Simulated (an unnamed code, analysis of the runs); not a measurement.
# A single-molecule junction: meta-phenylene with thiolate ends, between Au (111) faces with pyramids

Aim: how well does this molecule conduct, and through which levels?

Program: the unnamed code. Level of theory: DFT PBE, plane waves, PAW; relaxation of a junction, electrodes held but for their tips, in the first sound run; inputs show where later runs differ. Results are calculated unless marked as measured.

Report form: the programs' logs are mostly left out.

## Step 1: The starting structure

The cell holds 101 atoms: 89 Au, 2 S, 6 C and 4 H. Cell: a = 8.825 Å, b = 8.825 Å, c = 36.789 Å, α = 90.0°, β = 90.0°, γ = 60.0°. Electrodes: Au (111) 3x3 face with a four-atom pyramid; the apex atoms were set 8.304 Å apart; the free molecule is Sc1cccc(S)c1. Regions: lower lead, 49 atoms (49 Au); bridge, 12 atoms (2 S, 6 C and 4 H); upper lead, 40 atoms (40 Au). The structure is stacked along c, and the current runs across the ab planes.

## Step 2: Relaxing the junction

The bridge and the electrodes' tips relax, while 81 atoms stay at the lead's spacing, so that the ends still repeat as a lead.

Input file input.yaml:

```yaml
crystal:
  lattice:
    - [8.8246926292, 0.0, 0.0]
    - [4.4123463146, 7.6424079975, 0.0]
    - [0.0, 0.0, 36.7890126037]
  atoms:
    - { symbol: Au, position: [0.5, 0.5, 0.0] }
    - { symbol: Au, position: [0.5, 0.833333333, 0.0] }
    - { symbol: Au, position: [0.5, 0.166666667, 0.0] }
    - { symbol: Au, position: [0.833333333, 0.5, 0.0] }
    - { symbol: Au, position: [0.833333333, 0.833333333, 0.0] }
    - { symbol: Au, position: [0.833333333, 0.166666667, 0.0] }
    - { symbol: Au, position: [0.166666667, 0.5, 0.0] }
    - { symbol: Au, position: [0.166666667, 0.833333333, 0.0] }
    - { symbol: Au, position: [0.166666667, 0.166666667, 0.0] }
    - { symbol: Au, position: [0.611111111, 0.611111111, 0.065285175] }
    - { symbol: Au, position: [0.611111111, 0.944444444, 0.065285175] }
    - { symbol: Au, position: [0.611111111, 0.277777778, 0.065285175] }
    - { symbol: Au, position: [0.944444444, 0.611111111, 0.065285175] }
    - { symbol: Au, position: [0.944444444, 0.944444444, 0.065285175] }
    - { symbol: Au, position: [0.944444444, 0.277777778, 0.065285175] }
    - { symbol: Au, position: [0.277777778, 0.611111111, 0.065285175] }
    - { symbol: Au, position: [0.277777778, 0.944444444, 0.065285175] }
    - { symbol: Au, position: [0.277777778, 0.277777778, 0.065285175] }
    - { symbol: Au, position: [0.722222222, 0.722222222, 0.13057035] }
    - { symbol: Au, position: [0.722222222, 0.055555556, 0.13057035] }
    - { symbol: Au, position: [0.722222222, 0.388888889, 0.13057035] }
    - { symbol: Au, position: [0.055555556, 0.722222222, 0.13057035] }
    - { symbol: Au, position: [0.055555556, 0.055555556, 0.13057035] }
    - { symbol: Au, position: [0.055555556, 0.388888889, 0.13057035] }
    - { symbol: Au, position: [0.388888889, 0.722222222, 0.13057035] }
    - { symbol: Au, position: [0.388888889, 0.055555556, 0.13057035] }
    - { symbol: Au, position: [0.388888889, 0.388888889, 0.13057035] }
    - { symbol: Au, position: [0.833333333, 0.833333333, 0.195855525] }
    - { symbol: Au, position: [0.833333333, 0.166666667, 0.195855525] }
    - { symbol: Au, position: [0.833333333, 0.5, 0.195855525] }
[... 65 atom lines left out ...]
    - { symbol: Au, position: [0.055555556, 0.722222222, 0.934714825] }
    - { symbol: Au, position: [0.055555556, 0.055555556, 0.934714825] }
    - { symbol: Au, position: [0.055555556, 0.388888889, 0.934714825] }
    - { symbol: Au, position: [0.388888889, 0.722222222, 0.934714825] }
    - { symbol: Au, position: [0.388888889, 0.055555556, 0.934714825] }
    - { symbol: Au, position: [0.388888889, 0.388888889, 0.934714825] }
kpoints:
  mp_grid: { grid: [2, 2, 1] }
scf:
  occupations: { method: fermi_dirac, width: 0.1 }
hamiltonian:
  xc: pbe
relax:
  constraints:
    - { sites: [0, 1, 2, 3, 4, 5, 6, 7, 8, 9, 10, 11, 12, 13, 14, 15, 16, 17, 18, 19, 20, 21, 22, 23, 24, 25, 26, 27, 28, 29, 30, 31, 32, 33, 34, 35, 36, 37, 38, 39, 40, 41, 42, 43, 44, 65, 66, 67, 68, 69, 70, 71, 72, 73, 74, 75, 76, 77, 78, 79, 80, 81, 82, 83, 84, 85, 86, 87, 88, 89, 90, 91, 92, 93, 94, 95, 96, 97, 98, 99, 100] }
  f_tol: 0.05
  max_steps: 35
```

The run is started by

```console
$ dft run input.yaml --threads 16 --pin off --max-ram 61440MiB --backend cuda --events-out ev --progress --plain --runs-dir out
```

The job ended after 16 s (1 × NVIDIA GB200 with 16 threads of Arm Neoverse V2, shared host; peak memory 1.9 GiB).

This run has no spin polarisation although its electron count is odd.

The steps of the relaxation:

```csv
step,energy less that of the first step (eV),largest force component (eV/Å)
1,0.0000,1.0859
2,-0.7175,0.3567
3,-0.9060,0.2645
4,-0.9586,0.1500
5,-0.9760,0.0667
6,-0.9798,0.0271
7,-0.9821,0.0249
8,-0.9840,0.0475
9,-0.9855,0.0490
```

The atoms that moved most (Å):

```csv
atom,dx,dy,dz,length
C54,0.515,0.057,0.027,0.519
C52,0.515,-0.057,-0.027,0.519
H60,0.503,0.093,0.050,0.514
H58,0.503,-0.093,-0.050,0.514
C55,0.505,0.051,0.025,0.509
C51,0.505,-0.051,-0.025,0.509
C56,0.506,0.000,0.000,0.506
H59,0.506,0.000,0.000,0.506
```

This step gave:

| Property | Result |
| --- | --- |
| energy at zero smearing | -1173650.8402 eV |

The largest force component on a free atom ends at 0.049 eV/Å, under the limit of 0.05. The apex atoms end 8.93 Å apart, and their nearest bridge atoms lie at 2.29 Å (Au–S) and 2.29 Å (Au–S).

## Step 3: The open system

This step: DFT PBE, plane waves, PAW; transmission of a junction between electrodes (unnamed code).

The cell is now read as a scatterer between two semi-infinite leads, named by two sites one period apart. The scattering states in its self-consistent potential are matched to the leads' states at each energy. A mesh across the current samples the surface zone of the faces.

Input file input.yaml:

```yaml
crystal:
  lattice:
    - [8.8246926292, 0.0, 0.0]
    - [4.4123463146, 7.6424079975, 0.0]
    - [0.0, 0.0, 36.7890126037]
  atoms:
    - { symbol: Au, position: [0.5, 0.5, 0.0] }
    - { symbol: Au, position: [0.5, 0.833333333, 0.0] }
    - { symbol: Au, position: [0.5, 0.166666667, 0.0] }
    - { symbol: Au, position: [0.833333333, 0.5, 0.0] }
    - { symbol: Au, position: [0.8333333335, 0.833333333, 0.0] }
    - { symbol: Au, position: [0.833333333, 0.166666667, 0.0] }
    - { symbol: Au, position: [0.166666667, 0.5, 0.0] }
    - { symbol: Au, position: [0.166666667, 0.833333333, 0.0] }
    - { symbol: Au, position: [0.1666666665, 0.166666667, 0.0] }
    - { symbol: Au, position: [0.611111111, 0.611111111, 0.065285175] }
    - { symbol: Au, position: [0.6111111115, 0.944444444, 0.065285175] }
    - { symbol: Au, position: [0.611111111, 0.277777778, 0.065285175] }
    - { symbol: Au, position: [0.9444444445, 0.611111111, 0.065285175] }
    - { symbol: Au, position: [0.9444444445, 0.944444444, 0.065285175] }
    - { symbol: Au, position: [0.944444444, 0.277777778, 0.065285175] }
    - { symbol: Au, position: [0.277777778, 0.611111111, 0.065285175] }
    - { symbol: Au, position: [0.277777778, 0.944444444, 0.065285175] }
    - { symbol: Au, position: [0.277777778, 0.277777778, 0.065285175] }
    - { symbol: Au, position: [0.722222222, 0.722222222, 0.13057035] }
    - { symbol: Au, position: [0.722222222, 0.055555556, 0.13057035] }
    - { symbol: Au, position: [0.722222222, 0.388888889, 0.13057035] }
    - { symbol: Au, position: [0.055555556, 0.722222222, 0.13057035] }
    - { symbol: Au, position: [0.0555555555, 0.055555556, 0.13057035] }
    - { symbol: Au, position: [0.0555555555, 0.388888889, 0.13057035] }
    - { symbol: Au, position: [0.388888889, 0.722222222, 0.13057035] }
    - { symbol: Au, position: [0.3888888885, 0.055555556, 0.13057035] }
    - { symbol: Au, position: [0.388888889, 0.388888889, 0.13057035] }
    - { symbol: Au, position: [0.8333333335, 0.833333333, 0.195855525] }
    - { symbol: Au, position: [0.833333333, 0.166666667, 0.195855525] }
    - { symbol: Au, position: [0.833333333, 0.5, 0.195855525] }
[... 65 atom lines left out ...]
    - { symbol: Au, position: [0.055555556, 0.722222222, 0.934714825] }
    - { symbol: Au, position: [0.0555555555, 0.055555556, 0.934714825] }
    - { symbol: Au, position: [0.0555555555, 0.388888889, 0.934714825] }
    - { symbol: Au, position: [0.388888889, 0.722222222, 0.934714825] }
    - { symbol: Au, position: [0.3888888885, 0.055555556, 0.934714825] }
    - { symbol: Au, position: [0.388888889, 0.388888889, 0.934714825] }
kpoints:
  mp_grid: { grid: [4, 4, 1] }
scf:
  occupations: { method: fermi_dirac, width: 0.1 }
hamiltonian:
  xc: pbe
output:
  transmission:
    leads: [[92, 4]]
    e_range: [-1.54, 1.54]
    de: 0.035
    kmesh: [6, 6]
  dos: { projected: true, e_range: [-5, 4] }
  write_potential: true
  write_density: true
  volumetric_format: npy
  elf: true
```

It took 8.9 min on 1 × NVIDIA GB200 with 16 threads; peak memory 41 GiB; 1.5 h of CPU time.

This step gave:

- energy at zero smearing: -1173653.6053 eV
- transmission at the energy nearest the Fermi level, one spin: 0.01724
- step of the lead's Hamiltonian: 14.7 meV
- conductance of the junction: 0.01891 G₀
- conductance of the bulk lead, a 3×3 cell, mean over the mesh: 7.231 G₀
- channels of the bulk lead, one spin, mean over the mesh: 7.194

Table of transmission, one spin by energy, zero at the Fermi level:

```
energy (eV)  transmission, one spin
      -1.54                  0.0207
      -1.47                  0.0151
      -1.36                  0.0102
      -1.29                 0.00913
      -1.19                  0.0146
      -1.12                  0.0219
      -1.05                  0.0301
      -0.94                  0.0400
      -0.88                  0.0444
      -0.81                  0.0492
      -0.70                  0.0678
      -0.63                   0.127
      -0.53                   0.894
      -0.49                    1.01
      -0.46                   0.953
      -0.39                   0.999
      -0.28                   0.413
      -0.21                   0.129
      -0.14                  0.0517
      -0.04                  0.0214
       0.00                  0.0172
       0.04                  0.0150
       0.14                  0.0126
       0.21                  0.0119
       0.28                  0.0111
       0.39                 0.00947
       0.46                  0.0107
       0.53                  0.0114
       0.63                  0.0101
       0.70                  0.0111
       0.81                 0.01000
       0.88                 0.00917
       0.94                 0.00863
       1.05                 0.00828
       1.12                 0.00833
       1.19                 0.00863
       1.29                  0.0130
       1.36                  0.0115
       1.47                 0.00928
       1.54                 0.00889
```

The open channels of the lead, one spin by energy, zero at the Fermi level:

energy (eV), open channels of the lead, one spin and a bar from the least value:
```
    -1.54       4.69 
    -1.44       4.86 ##
    -1.33       5.19 #####
    -1.23       5.53 ########
    -1.12       5.53 ########
    -1.01       6.03 ############
    -0.91       6.03 ############
    -0.81       6.03 ############
    -0.70       6.08 #############
    -0.59       6.08 #############
    -0.49       6.42 ################
    -0.39       6.75 ###################
    -0.28       7.42 #########################
    -0.17       7.25 ########################
    -0.07       7.25 ########################
     0.00       7.19 #######################
     0.07       7.19 #######################
     0.17       7.25 ########################
     0.28       7.25 ########################
     0.39       7.25 ########################
     0.49       7.25 ########################
     0.59       7.75 ############################
     0.70       7.92 ##############################
     0.81       7.92 ##############################
     0.91       7.92 ##############################
     1.01       7.92 ##############################
     1.12       7.92 ##############################
     1.23       7.83 #############################
     1.33       7.50 ##########################
     1.44       7.83 #############################
     1.54       7.83 #############################
```

The planar mean of the electrostatic potential energy, less the Fermi level oscillates, so the rows of the table below give means over windows of 1 Å about each position, cut where the curve ends. Its first 14 maxima inside the range that stand out by 2 % of the span (Å: eV): 1.2: 0.889, 3.7: 0.790, 6.0: 0.891, 8.5: 0.631, 10.7: 1.64, 13.1: 3.80, 15.0: 4.55, 17.7: 3.37, 19.0: 3.55, 21.9: 4.47, 23.8: 3.77, 25.9: 1.96, 28.4: 0.936, 30.9: 0.623. Its first 14 minima: 2.5: -16.0, 4.9: -16.2, 7.1: -15.8, 9.7: -15.8, 11.9: -1.77, 14.0: 2.83, 17.4: 2.6, 18.4: 1.69, 19.6: 2.49, 23.0: 2.82, 25.0: -1.83, 27.2: -16.1, 29.6: -16.2, 32.1: -16.0.

Table of planar mean of the electrostatic potential energy, less the Fermi level by z; means over each step:

| z (Å) | planar mean of the electrostatic potential energy, less the Fermi level (eV) |
| --- | --- |
| 0 | -13.7 |
| 1 | -2.71 |
| 2 | -10.9 |
| 3 | -7.90 |
| 4 | -4.91 |
| 5 | -13.0 |
| 6 | -1.74 |
| 7 | -13.0 |
| 8 | -5.02 |
| 9 | -7.69 |
| 10 | -10.7 |
| 11 | 0.446 |
| 12 | -0.881 |
| 13 | 3.17 |
| 14 | 3.07 |
| 15 | 4.17 |
| 16 | 3.60 |
| 17 | 3.12 |
| 18 | 2.72 |
| 19 | 2.88 |
| 20 | 3.27 |
| 21 | 3.71 |
| 22 | 4.03 |
| 23 | 3.06 |
| 24 | 2.56 |
| 25 | -1.08 |
| 26 | -0.117 |
| 27 | -13.1 |
| 28 | -4.55 |
| 29 | -8.14 |
| 30 | -10.6 |
| 31 | -2.59 |
| 32 | -13.8 |
| 33 | -2.65 |
| 34 | -11.1 |
| 35 | -7.74 |
| 36 | -5.11 |

By hand: the program gives 2.1729 × 10^12 S/m² over the cell's cross-section of 67.44 Å² = 6.744 × 10^-19 m², so one cell conducts 1.465 × 10^-6 S. Divided by G0 = 2e²/h = 7.748 × 10^-5 S this is 0.0189 G0, a resistance of 682 kΩ.

The conductance is 0.0189 G₀. The value hangs on where a semilocal functional puts the molecule's levels, which is known only roughly. The lead's Hamiltonian steps by 14.7 meV, which the program lets pass, though it counts in the error estimate. The largest term of the program's error estimate is 314 %, from the steps of its leads' Hamiltonians or their offsets.

## Step 4: Landauer integrals

This step: Landauer integrals over the computed T(E), interpolated linearly between its energies (analysis of the runs above).

Conductance and thermopower are moments of T(E) over the thermal window; sliding the window along E stands for a gate that leaves T(E) rigid.

This step gave:

```
conductance at 300 K, interpolated from T(E) : 0.01894 G₀
thermopower at 300 K                         : 44.69 μV/K
Lorenz number over L0                        : 1.241
```

T(E) held rigid; rough near sharp steps of T(E). The conductance at 300 K by shift of the leads' level:

shift of the leads' level (eV), conductance at 300 K (G₀) and a bar:
```
   -1.200      0.014 
   -1.100      0.024 #
   -0.950      0.039 #
   -0.850      0.046 #
   -0.750      0.060 ##
   -0.650      0.143 ####
   -0.500      0.863 ############################
   -0.400      0.940 ##############################
   -0.300      0.577 ##################
   -0.150      0.075 ##
   -0.050      0.026 #
    0.050      0.015 
    0.150      0.013 
    0.300      0.011 
    0.400      0.010 
    0.500      0.011 
    0.650      0.011 
    0.750      0.011 
    0.850      0.009 
    0.950      0.009 
    1.100      0.008 
    1.200      0.009
```

T(E) held rigid; rough near sharp steps of T(E). Table of thermopower at 300 K by shift of the leads' level:

```csv
shift of the leads' level (eV),thermopower at 300 K (μV/K)
-1.200,-39.3
-1.100,-32.9
-0.950,-14.7
-0.850,-13.4
-0.750,-38.8
-0.650,-110
-0.500,-28.4
-0.400,7.87
-0.300,66.7
-0.150,108
-0.050,63.7
0.050,27.5
0.150,7.61
0.300,9.45
0.400,-1.65
0.500,-3.65
0.650,-0.952
0.750,4.82
0.850,8.03
0.950,4.87
1.100,-1.75
1.200,-12.1
```

The two levels move by half the bias each and T(E) is held rigid. Current from the zero-bias T(E) against bias:

```csv
bias (V),current from the zero-bias T(E) (μA)
0.000,0
0.100,0.151
0.200,0.334
0.300,0.602
0.400,1.07
0.500,1.99
0.600,3.74
0.700,6.54
0.800,10.1
0.900,13.8
1.000,17.4
1.100,20.3
1.200,22.1
1.300,22.9
1.400,23.4
1.500,23.7
1.600,23.9
1.700,24.2
1.800,24.4
1.900,24.6
2.000,24.7
```

By hand, Mott's formula: S = −(π²k²T/3e) d ln T/dE, and π²k²T/3e = 7.33 μV/K × eV at 300 K. The computed T is 0.0274 at -0.070 eV and 0.0132 at +0.070 eV, so d ln T/dE ≈ -5.20 per eV and S ≈ 38.1 μV/K, against 44.7 from the integrals.

The thermopower is 44.7 μV/K. The Lorenz ratio is 1.24, where the Wiedemann-Franz law gives 1. These values rest on a semilocal level alignment and on the mesh across the current. Moving the level by up to 0.1 eV either way gives 14 to 87 μV/K.

## Step 5: The molecule alone

This step: DFT PBE, plane waves, PAW; relaxed free molecule in a box (unnamed code).

System of this step: free molecule Sc1cccc(S)c1. The cell holds 14 atoms: 2 S, 6 C and 6 H. Cell: a = 15.980 Å, b = 13.770 Å, c = 10.860 Å, α = 90.0°, β = 90.0°, γ = 90.0°. Vacuum lies along a, b and c.

The free, neutral molecule, closed with hydrogen where the bridge has an open valence and else unchanged, gives a gap to hold against the spacing of the resonances in T(E).

Input file input.yaml:

```yaml
crystal:
  lattice:
    - [15.98, 0.0, 0.0]
    - [0.0, 13.77, 0.0]
    - [0.0, 0.0, 10.86]
  atoms:
    - { symbol: S, position: [0.660804535, 0.3576757878, 0.471496639] }
    - { symbol: C, position: [0.5736543791, 0.4376994647, 0.4822057971] }
    - { symbol: C, position: [0.5813845118, 0.5351127844, 0.4479693164] }
    - { symbol: C, position: [0.5126752942, 0.5973278323, 0.4563099713] }
    - { symbol: C, position: [0.4358945182, 0.5622322495, 0.4983777974] }
    - { symbol: C, position: [0.4274548574, 0.4647026394, 0.531707188] }
    - { symbol: C, position: [0.4965304427, 0.4026855737, 0.5237716364] }
    - { symbol: S, position: [0.3299011244, 0.4193009027, 0.5858880256] }
    - { symbol: H, position: [0.718274654, 0.4203005028, 0.513794649] }
    - { symbol: H, position: [0.6406515351, 0.5634399932, 0.4143646409] }
    - { symbol: H, position: [0.5189657315, 0.6731653258, 0.4300252481] }
    - { symbol: H, position: [0.3830845899, 0.6117517674, 0.5050013375] }
    - { symbol: H, position: [0.4902358107, 0.3267973856, 0.5500740015] }
    - { symbol: H, position: [0.2816020025, 0.4672426074, 0.5052691329] }
kpoints:
  mp_grid: { grid: [1, 1, 1] }
scf:
  occupations: { method: fixed }
hamiltonian:
  xc: pbe
relax:
  f_tol: 0.03
  max_steps: 40
output:
  eigenvalues: true
  write_potential: true
  write_density: true
  volumetric_format: npy
```

Run time: 4.7 s. Hardware: 1 × NVIDIA GB200 with 16 threads; peak memory 1.4 GiB; 14 s of CPU time.

The steps of the relaxation:

```csv
step,energy less that of the first step (eV),largest force component (eV/Å)
1,0.0000,0.3957
2,-0.0317,0.2135
3,-0.0422,0.4930
4,-0.0655,0.1311
5,-0.0813,0.1001
6,-0.0821,0.0268
7,-0.0164,1.0807
8,-0.0835,0.0302
9,-0.0838,0.1235
10,-0.0849,0.0028
11,-0.0849,0.0016
```

Relaxation step 7 was tried and not accepted.

The atoms that moved most (Å):

```csv
atom,dx,dy,dz,length
H9,0.029,0.037,-0.514,0.516
H14,0.001,0.292,0.410,0.503
S1,0.008,0.004,0.322,0.322
S8,-0.022,-0.157,-0.275,0.318
H10,0.061,0.041,0.240,0.251
H12,-0.065,-0.075,-0.229,0.250
C3,0.033,0.020,0.133,0.138
C5,-0.035,-0.043,-0.125,0.136
```

Final coordinates:

```xyz
14
Lattice="15.9800 0.0000 0.0000 0.0000 13.7700 0.0000 0.0000 0.0000 10.8600" Properties=species:S:1:pos:R:3
S    10.5673    4.9288    5.4424
C     9.1931    6.0426    5.3667
C     9.3232    7.3889    4.9979
C     8.1902    8.2001    4.9630
C     6.9309    7.6985    5.2879
C     6.8019    6.3518    5.6559
C     7.9330    5.5267    5.6947
S     5.2499    5.6171    6.0874
H    11.5071    5.8243    5.0657
H    10.2991    7.7995    4.7399
H     8.2909    9.2474    4.6761
H     6.0571    8.3487    5.2553
H     7.8320    4.4786    5.9807
H     4.5010    6.7260    5.8968
```

Numbers from this step:

```yaml
homo_lumo_gap: 3.841 eV
```

The free molecule's gap is 3.84 eV. In the junction the levels shift and broaden, so this is a guide to their spacing and no more.

## Step 6: What came out

| Item | Value |
| --- | --- |
| HOMO-LUMO gap of the free, neutral molecule | 3.84 eV |
| conductance, PBE | 0.0189 G₀ (one error term of 314 %, so a rough value at best) |
| thermopower, PBE | 44.7 μV/K (rough, as the conductance is) |

The junction conducts 0.0189 G₀ at 300 K; the nearest peak of T(E) above 0.3 on either side, where the window holds one (others may lie past its ends), lies 0.39 eV below the Fermi level. The thermopower is positive: weighted over the thermal window, the transmission is larger below the Fermi level than above it, as where filled levels of the molecule and its contacts carry the current. Semilocal functionals put a molecule's frontier levels too near the Fermi level, so conductances off resonance usually come out too high. The mesh of 6 × 6 points across the current is coarse: where the lead's channel count steps, T(E) can show bumps that belong to the mesh. Transport is coherent and elastic here: the atoms are frozen, so scattering by vibrations plays no part. The free region is short: held atoms still bear up to 0.7 eV/Å after a relaxation. Spin-orbit coupling is left out, which matters for the bands of heavy atoms. One term of the program's error estimate for a conductance, of a junction or of the perfect wire, reaches 314 % in this session. A cell with an odd number of electrons ran without spin; a level of the scatterer near the Fermi level could split if spin were allowed.

[Logs are printed without paths, hosts, clocks, repeated set-up lines and the standing remarks that a program may print on its own settings, such as how far it seeks lower states.]

[Hosts, paths, dates, database ids (printed as entryN), source tags and the programs' standing remarks are cut or masked in the printed files.]
